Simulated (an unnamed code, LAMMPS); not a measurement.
# What went wrong? amorphous polyethylene with carbon dioxide (capped chains of 6 units) at 480 K (106 atoms)

Program: the unnamed code. The cell: 34 C, 60 H and 12 O.

input.yaml reads:

```yaml
crystal:
  lattice:
    - [11.02438, 0.0, 0.0]
    - [0.0, 11.02438, 0.0]
    - [0.0, 0.0, 11.02438]
  atoms:
    - { symbol: C, position: [0.64771, 0.84305, 0.84026] }
    - { symbol: C, position: [0.74959, 0.88112, 0.91951] }
    - { symbol: C, position: [0.83596, 0.96366, 0.85171] }
    - { symbol: C, position: [0.93503, 0.99744, 0.94211] }
    - { symbol: C, position: [0.88489, 0.07714, 0.0499] }
    - { symbol: C, position: [0.99183, 0.13688, 0.12197] }
    - { symbol: C, position: [0.04776, 0.04596, 0.21485] }
    - { symbol: C, position: [0.09984, 0.10707, 0.33018] }
    - { symbol: C, position: [0.18396, 0.03662, 0.39658] }
    - { symbol: C, position: [0.20856, 0.10089, 0.51819] }
    - { symbol: C, position: [0.31052, 0.19209, 0.50806] }
    - { symbol: C, position: [0.31911, 0.27066, 0.61809] }
    - { symbol: C, position: [0.44816, 0.28408, 0.66754] }
    - { symbol: C, position: [0.48856, 0.1822, 0.74525] }
    - { symbol: H, position: [0.60037, 0.92405, 0.82573] }
    - { symbol: H, position: [0.58153, 0.77837, 0.88881] }
    - { symbol: H, position: [0.67865, 0.78904, 0.76007] }
    - { symbol: H, position: [0.79074, 0.79925, 0.96729] }
    [... 82 atom lines left out ...]
    - { symbol: O, position: [0.93868, 0.63953, 0.0748] }
    - { symbol: C, position: [0.95978, 0.51977, 0.03763] }
    - { symbol: O, position: [0.99251, 0.40415, 0.98724] }
    - { symbol: O, position: [0.98071, 0.31148, 0.58877] }
    - { symbol: C, position: [0.93374, 0.36011, 0.48128] }
    - { symbol: O, position: [0.90352, 0.4087, 0.37134] }
kpoints:
  mp_grid: { grid: [1, 1, 1] }
hamiltonian:
  xc: lda
  pseudopotentials: { kind: nc }
scf:
  occupations: { method: fixed }
  max_iter: 60
output:
  forces: true
magnetization:
  spin_polarized: true
  spin_orbit: true
```

Launch:

```
$ dft run input.yaml --threads 4 --pin off --max-ram 8192MiB --backend cpu --events-out ev --progress --plain --runs-dir out
```

What it wrote:

```text
Error: 2 input errors — fix all and re-run
  1. inconsistent input (magnetization.spin_orbit, magnetization.noncollinear): true requires noncollinear: true — spin–orbit coupling acts on 2-spinor wavefunctions; set both flags
  2. inconsistent input (magnetization.spin_orbit, hamiltonian.pseudopotentials.kind): true requires a fully-relativistic hamiltonian.pseudopotentials.kind (nc_fr or paw_fr), or kind: all_electron without datasets and paw, which then solves Dirac's equation on LAPW. paw_fr resolves this project's PAW files (source: dft) by j as it reads them
```

Wall time 0.03 s (4 threads of Arm Neoverse V1, shared host); peak memory 0.032 GiB.

What is at fault here, and what would mend it?

Spin-orbit coupling on scalar files: hamiltonian.pseudopotentials.kind = "nc", magnetization.spin_orbit = true and magnetization.spin_polarized = true.

The fix is to use potentials that hold spin–orbit terms, or leave it off.

The program refused it before any cycle.

[Logs are printed without paths, hosts, clocks, repeated set-up lines and the standing remarks that a program may print on its own settings, such as how far it seeks lower states.]

[Hosts, paths, dates, database ids (printed as entryN), source tags and the programs' standing remarks are cut or masked in the printed files.]
